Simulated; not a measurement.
# Simulated STM of Ni monolayer on Al(100), started ferromagnetic, part 2 of 5

Aim: Tersoff-Hamann images and vacuum spectra of Ni monolayer on Al(100), started ferromagnetic.

Plane-wave DFT, PBE, built-in PAW (the session's first sound run).

So far, work function, upper face (eV): step 2 (relaxation) 4.27.

## (3) Images and spectra

This step: plane-wave DFT, PBE, built-in PAW; Tersoff-Hamann images.

In the Tersoff-Hamann model the current follows the density of the states between the Fermi level and the bias, at the tip's place. That density is a faint tail, so the mesh is dense, empty bands are added and converged tightly, and narrow windows give the spectrum.

Contents of input.yaml:

```yaml
crystal:
  lattice:
    - [4.05, 0.0, 0.0]
    - [0.0, 4.05, 0.0]
    - [0.0, 0.0, 25.1]
  atoms:
    - { symbol: Al, position: [0.0, 0.0, 0.3386454183] }
    - { symbol: Al, position: [0.5, 0.5, 0.3386454183] }
    - { symbol: Al, position: [0.0, 0.5, 0.4193227092] }
    - { symbol: Al, position: [0.5, 0.0, 0.4193227092] }
    - { symbol: Al, position: [0.0, 0.0, 0.5023259436] }
    - { symbol: Al, position: [0.5, 0.5, 0.5023259436] }
    - { symbol: Al, position: [0.0, 0.5, 0.5855510615] }
    - { symbol: Al, position: [0.5, 0.0, 0.5855510615] }
    - { symbol: Ni, position: [0.0, 0.0, 0.6367316448], spin: 3.0 }
    - { symbol: Ni, position: [0.5, 0.5, 0.6367316448], spin: 3.0 }
magnetization:
  spin_polarized: true
kpoints:
  mp_grid: { grid: [16, 16, 1] }
hamiltonian:
  xc: pbe
scf:
  occupations: { method: fermi_dirac, width: 0.05 }
  convergence: { dr2_threshold: 1.0e-09 }
  n_extra_bands: 22
efield:
  axis: 3
  dipole_correction: true
  ramp_position: 0.97
  ramp_width: 0.06
output:
  band_densities:
    - { e_range: [-0.3, 0] }
    - { e_range: [-1.0, 0] }
    - { e_range: [-2.0, 0] }
    - { e_range: [0, 0.3] }
    - { e_range: [0, 1.0] }
    - { e_range: [0, 2.0] }
    - { e_range: [-2.0, -1.8] }
    - { e_range: [-1.8, -1.6] }
    - { e_range: [-1.6, -1.4] }
    - { e_range: [-1.4, -1.2] }
    - { e_range: [-1.2, -1.0] }
    - { e_range: [-1.0, -0.8] }
    - { e_range: [-0.8, -0.6] }
    - { e_range: [-0.6, -0.4] }
    - { e_range: [-0.4, -0.2] }
    - { e_range: [-0.2, 0.0] }
    - { e_range: [0.0, 0.2] }
    - { e_range: [0.2, 0.4] }
    - { e_range: [0.4, 0.6] }
    - { e_range: [0.6, 0.8] }
    - { e_range: [0.8, 1.0] }
    - { e_range: [1.0, 1.2] }
    - { e_range: [1.2, 1.4] }
    - { e_range: [1.4, 1.6] }
    - { e_range: [1.6, 1.8] }
    - { e_range: [1.8, 2.0] }
  band_residual_tolerance: 0.0001
  dos: { projected: true, e_range: [-5, 4] }
  write_potential: true
  write_density: true
  volumetric_format: npy
```

Started as:

```sh
> dft run input.yaml --threads 4 --pin off --max-ram 6144MiB --backend cpu --events-out ev --progress --plain --runs-dir out
```

Numbers of over 12 decimals in the logs are rounded to 6 here.

The log of the run:

```text
[...]
Crystal: 10 atoms, lattice volume = 411.703 Å³
Basis set: ecut = 420 eV, 8099 PW (Γ)
Bands: 52, of which v1, the nominal top of the filled ones, is band 30 counted from 1 (29 counted from 0)
Symmetry: 16 space group operations
k-points: 45 of 256
[...]
Starting moments: Σ|m| = 6 μB on 2 of 10 sites
[...]
SCF iter   1: F=—  HF=-15976.826131 eV  |F-HF|=—  |Δ(HF+E_count)|=         —  Δρ=6.00e-2 (↑4.79e-2 ↓6.00e-2)  dr2=1.82e1  dr2_m=1.05e1  M=0.565 μB ∫|m|=0.841 μB  β_m=0.35  ethr=3.10e-3  p=-0.000 e·Å  D=-4.88e-7 V/Å  ΔV_dip=0.00 eV  dr2_dipole=3.38e0  V_vac-E_F(+/−)=6.79/6.79 eV  ⟨swp⟩=9.3  Hψ=26200  notcnv=0  defer=369
[...]
SCF iter  13: F=-15977.888577 eV  HF=-15977.888577 eV  |F-HF|=5.06e-10  |Δ(HF+E_count)|=   1.06e-9  Δρ=1.45e-7 (↑1.45e-7 ↓1.39e-7)  dr2=4.64e-10  dr2_m=4.42e-12  M=-0.000 μB ∫|m|=0.000 μB  ethr=1.67e-12  p=0.002 e·Å  D=8.06e-4 V/Å  ΔV_dip=-0.02 eV  dr2_dipole=1.18e-10  V_vac-E_F(+/−)=4.24/4.26 eV  ⟨swp⟩=24.7  Hψ=35552  notcnv=0
SCF 1 converged in 13 iterations: F = -15977.888577 eV  dr2 = 4.64e-10
[...]
solved again in the potential of the output density, not every published eigenvalue holds within its bar: in spin ↑, 581 eigenvalues moved, the lowest at band 0; the one that moved furthest (k=0, band 1), published at -101.845 eV, moved by -0.00017 eV, against a bar of 0.00012 eV; in spin ↓, 581 eigenvalues moved, the lowest at band 0; the one that moved furthest (k=0, band 1), published at -101.845 eV, moved by -0.0 [...]
[...]
WARN: The output density's exchange-correlation potential varies sharply where the density is thin. Do not read a vacuum level from v_tot or v_xc, or from such a field of the output density. On a cell that repeats whose density bears no net charge and no dipole along the vacuum's axis use v_es (v_loc + v_h of the components); under efield.dipole_correction with no amplitude use v_es + v_field, which holds any externa [...]
SCF converged after 13 iterations
Magnetization: -0.0000 μB (30.0000 up, 30.0000 down)
Absolute magnetization: 0.0000 μB (∫|ρ↑−ρ↓|, with the PAW one-centre terms)
[...]
Per-site moments (μB) at R_I (Å): [(-3.8101820312039245e-7, 1.181310), (-3.8101820312039245e-7, 1.181310), (-1.7267850263625928e-7, 1.181310), (-1.7267850263625925e-7, 1.181310), (-1.9069594171896104e-7, 1.181310), (-1.9069594171896106e-7, 1.181310), (1.4467682827720218e-7, 0.989218), (1.4467682827720215e-7, 0.989218), (5.150405173871459e-7, 0.989218), (5.150405173871458e-7, 0.989218)]
Free energy (F): -15977.888577 eV
[...]
Internal energy: -15977.849778 eV  (E = F + TS)
E sigma→0 (E₀):  -15977.869177 eV
Entropy (-TS):   -0.038799 eV (-3.880 meV/atom)
Fermi energy:    0.848769 eV
Dipole field:    D = 0.000816 V/Å  (p = 0.001858 e·Å, saw-weighted, corrected)
Work function:   Φ+ = 4.2424 eV   Φ− = 4.2629 eV
[...]
--- Band table (eV; the first three rows and the last of 90) ---
  k-point 0 ↑: bands = [... 26 lower, 0.1824, 0.1824, 0.4206, 0.8077, 1.3511, 1.3547, 1.6343, 1.6343, ... 18 higher]
  k-point 1 ↑: bands = [... 26 lower, 0.1970, 0.3882, 0.5562, 0.8594, 1.2105, 1.4600, 1.6883, 1.8650, ... 18 higher]
  k-point 2 ↑: bands = [... 26 lower, 0.1840, 0.3680, 0.6705, 1.0047, 1.4110, 1.6831, 1.8339, 2.3347, ... 18 higher]
  k-point 44 ↓: bands = [... 26 lower, -0.1900, -0.1900, -0.0291, -0.0291, -0.0142, -0.0142, 0.9402, 0.9402, ... 18 higher]
--- Band densities, each state counted as filled ---
  window                                       electrons  max residual (eV)  cut levels
  e_range: [-0.3, 0]                 0.722656 + 0.722656             4.8e-6           0
  e_range: [-1, 0]                   3.152344 + 3.152344             4.8e-6           0
  e_range: [-2, 0]                 10.160156 + 10.160156             4.8e-6           0
  e_range: [0, 0.3]                  0.773438 + 0.773438             2.4e-5           0
  e_range: [0, 1]                    2.445312 + 2.445312             4.9e-5           0
  e_range: [0, 2]                    4.476562 + 4.476562             4.9e-5           0
  e_range: [-2, -1.8]                0.734375 + 0.734375             4.0e-6           0
  e_range: [-1.8, -1.6]              0.847656 + 0.847656             3.7e-6           0
  e_range: [-1.6, -1.4]              1.210938 + 1.210938             4.4e-6           0
  e_range: [-1.4, -1.2]              2.277344 + 2.277344             4.6e-6           0
  e_range: [-1.2, -1]                1.937500 + 1.937500             3.7e-6           0
  e_range: [-1, -0.8]                0.933594 + 0.933594             4.1e-6           0
  e_range: [-0.8, -0.6]              0.710938 + 0.710938             4.3e-6           0
  e_range: [-0.6, -0.4]              0.582031 + 0.582031             4.5e-6           0
  e_range: [-0.4, -0.2]              0.437500 + 0.437500             4.6e-6           0
  e_range: [-0.2, 0]                 0.488281 + 0.488281             4.8e-6           0
  e_range: [0, 0.2]                  0.585938 + 0.585938             2.4e-5           0
  e_range: [0.2, 0.4]                0.468750 + 0.468750             1.6e-5           0
  e_range: [0.4, 0.6]                0.460938 + 0.460938             4.9e-5           0
  e_range: [0.6, 0.8]                0.492188 + 0.492188             2.6e-5           0
  e_range: [0.8, 1]                  0.437500 + 0.437500             2.4e-5           0
  e_range: [1, 1.2]                  0.390625 + 0.390625             4.3e-5           0
  e_range: [1.2, 1.4]                0.437500 + 0.437500             1.7e-5           0
  e_range: [1.4, 1.6]                0.437500 + 0.437500             3.8e-5           0
  e_range: [1.6, 1.8]                0.429688 + 0.429688             4.9e-5           0
  e_range: [1.8, 2]                  0.335938 + 0.335938             3.0e-5           0
```

The job ended after 74 s (4 threads of Arm Neoverse V2, shared host; peak memory 2.2 GiB).

This step gave:

```
energy at zero smearing        : -15977.8692 eV
work function, upper face      : 4.242 eV
work function, lower face      : 4.263 eV
dipole along the normal        : 0.001858 e·Å
decay constant at -0.3 V       : 1.169 Å⁻¹
decay constant at -1 V         : 1.256 Å⁻¹
decay constant at -2 V         : 1.271 Å⁻¹
decay constant at +0.3 V       : 1.001 Å⁻¹
decay constant at +1 V         : 0.9896 Å⁻¹
decay constant at +2 V         : 0.9875 Å⁻¹
step between the vacuum levels : -0.02050 eV
```

Tip height over the top atom over a1 and a2. Constant current at the density 2.208e-03 e/Å^3, sample bias +1 V, tip polarisation 0.4 along the up spin.

Ten even steps from '_' (2.41 Å) to '@' (2.58 Å), each cell a mean:
```
@@@@@@@@%%##**++==--::....__________....::--==++**##%%@@@@@@
@@@@@@%%%%##**++==----::....______....::----==++**##%%%%@@@@
%%%%%%####****++====--::::::......::::::--====++****####%%%%
########****++++======------------------======++++****######
********++++++++==============================++++++++******
==============++++++++++++++++++++++++++++++++++============
----------======++++******##########******++++======--------
::::::::----====++****######%%%%%%######****++====----::::::
__......::----==++**####%%%%@@@@@@%%%%####**++==----::......
______..::::--==++**##%%%%@@@@@@@@@@%%%%##**++==--::::..____
______....::--==++**##%%@@@@@@@@@@@@@@%%##**++==--::....____
______....::--==++**##%%@@@@@@@@@@@@@@%%##**++==--::....____
____....::----==++**##%%%%@@@@@@@@@@%%%%##**++==----::....__
....::::::--====++****####%%%%%%%%%%####****++====--::::::..
----------======++++****##############****++++======--------
================++++++++**************++++++++==============
++++++++++++++++++==========================++++++++++++++++
######******++++======------------------======++++******####
%%%%######****++====----::::::::::::::----====++****######%%
@@@@%%%%####**++==----::......__......::----==++**####%%%%@@
@@@@@@%%%%##**++==--::::..__________..::::--==++**##%%%%@@@@
@@@@@@@@%%##**++==--::....__________....::--==++**##%%@@@@@@
```
Columns: a1 from 0 to 0.967; rows upwards: a2 from 0 to 0.967.

Tip height over the top atom over a1 and a2. Constant current at the density 3.780e-03 e/Å^3, sample bias +2 V, tip polarisation 0.4 along the up spin.

Ten even steps from '_' (2.38 Å) to '@' (2.59 Å), each cell a mean:
```
@@@@@@@@%%##**++==----::..__________..::----==++**##%%@@@@@@
@@@@@@%%%%##**++====--::....______....::--====++**##%%%%@@@@
%%%%%%%%####**++====----::::......::::----====++**####%%%%%%
########****++++++====------------------====++++++****######
********++++++++++==========================++++++++++******
==========++++++++++++++++++******++++++++++++++++++========
--------======++++++******##########******++++++======------
::::::::----==++++****####%%%%%%%%%%####****++++==----::::::
........::--====++**##%%%%%%@@@@@@%%%%%%##**++====--::......
______..::--====++**##%%@@@@@@@@@@@@@@%%##**++====--::..____
______....::--==**####%%@@@@@@@@@@@@@@%%####**==--::....____
______..::::--==++**##%%@@@@@@@@@@@@@@%%##**++==--::::..____
____....::--====++**##%%%%@@@@@@@@@@%%%%##**++====--::....__
....::::----====++**####%%%%%%%%%%%%%%####**++====----::::..
----------====++++++****##############****++++++====--------
==============++++++++++**************++++++++++============
****++++++++++++++++++==================++++++++++++++++++**
######******++++++======--------------======++++++******####
%%%%%%####****++++==----::::::::::::::----==++++****####%%%%
@@@@%%%%%%##**++====--::..............::--====++**##%%%%%%@@
@@@@@@@@%%##**++====--::..__________..::--====++**##%%@@@@@@
@@@@@@@@%%####**==--::....__________....::--==**####%%@@@@@@
```
Columns: a1 from 0 to 0.967; rows upwards: a2 from 0 to 0.967.

Tip height over the top atom over a1 and a2. Constant current at the density 1.257e-04 e/Å^3, sample bias -0.3 V, tip polarisation 0.4 along the up spin.

Values in Å, 12 rows by 16 columns, each cell a mean:
```
2.61 2.60 2.57 2.53 2.48 2.43 2.39 2.35 2.34 2.37 2.41 2.46 2.51 2.55 2.59 2.61
2.58 2.57 2.55 2.52 2.48 2.45 2.42 2.40 2.40 2.41 2.43 2.47 2.50 2.53 2.56 2.57
2.52 2.51 2.51 2.50 2.49 2.48 2.48 2.48 2.48 2.48 2.48 2.48 2.49 2.50 2.51 2.52
2.45 2.45 2.46 2.48 2.50 2.51 2.53 2.54 2.54 2.54 2.52 2.51 2.49 2.47 2.46 2.45
2.37 2.39 2.42 2.46 2.50 2.54 2.57 2.59 2.59 2.58 2.56 2.53 2.48 2.44 2.40 2.38
2.33 2.36 2.40 2.45 2.51 2.56 2.59 2.61 2.62 2.60 2.58 2.54 2.48 2.43 2.38 2.34
2.34 2.37 2.41 2.46 2.51 2.55 2.59 2.61 2.61 2.60 2.57 2.53 2.48 2.43 2.39 2.35
2.40 2.41 2.43 2.47 2.50 2.53 2.56 2.57 2.58 2.57 2.55 2.52 2.48 2.45 2.42 2.40
2.48 2.48 2.48 2.48 2.49 2.50 2.51 2.52 2.52 2.51 2.51 2.50 2.49 2.48 2.48 2.48
2.54 2.54 2.52 2.51 2.49 2.47 2.46 2.45 2.45 2.45 2.46 2.48 2.50 2.51 2.53 2.54
2.59 2.58 2.56 2.53 2.48 2.44 2.40 2.38 2.37 2.39 2.42 2.46 2.50 2.54 2.57 2.59
2.62 2.60 2.58 2.54 2.48 2.43 2.38 2.34 2.33 2.36 2.40 2.45 2.51 2.56 2.59 2.61
```
Columns: a1 from 0 to 0.967; rows upwards: a2 from 0 to 0.967.

Tip height over the top atom over a1 and a2. Constant current at the density 3.760e-06 e/Å^3, sample bias -0.3 V.

Ten even steps from '_' (3.961 Å) to '@' (4.034 Å), each cell a mean:
```
@@@@@@%%%%##**++==--::....__________....::--==++**##%%%%@@@@
@@@@%%%%%%##**++====--::....______....::--====++**##%%%%%%@@
%%%%%%%%####**++====--::::::......::::::--====++**####%%%%%%
########****++++++====------------------====++++++****######
********++++++++++++======================++++++++++++******
==========++++++++++++++++++++++++++++++++++++++++++========
--------======++++++******##########******++++++======------
::::::::----====++****####%%%%%%%%%%####****++====----::::::
........::--====++**####%%%%@@@@@@%%%%####**++====--::......
______..::::--==++**##%%%%@@@@@@@@@@%%%%##**++==--::::..____
______....::--==++**##%%@@@@@@@@@@@@@@%%##**++==--::....____
______....::--==++**##%%%%@@@@@@@@@@%%%%##**++==--::....____
____....::--====++**##%%%%%%@@@@@@%%%%%%##**++====--::....__
....::::::--====++**####%%%%%%%%%%%%%%####**++====--::::::..
----------====++++++****##############****++++++====--------
============++++++++++++**************++++++++++++==========
++++++++++++++++++++++==================++++++++++++++++++++
######******++++++======--------------======++++++******####
%%%%%%####****++====----::::::::::::::----====++****####%%%%
@@@@%%%%####**++====--::..............::--====++**####%%%%@@
@@@@@@%%%%##**++==--::::..__________..::::--==++**##%%%%@@@@
@@@@@@@@%%##**++==--::....__________....::--==++**##%%@@@@@@
```
Columns: a1 from 0 to 0.967; rows upwards: a2 from 0 to 0.967.

[end of part 2 of 5]

[Logs are printed without paths, hosts, clocks, repeated set-up lines and the standing remarks that a program may print on its own settings, such as how far it seeks lower states.]

[Hosts, paths, dates, database ids (printed as entryN), source tags and the programs' standing remarks are cut or masked in the printed files.]
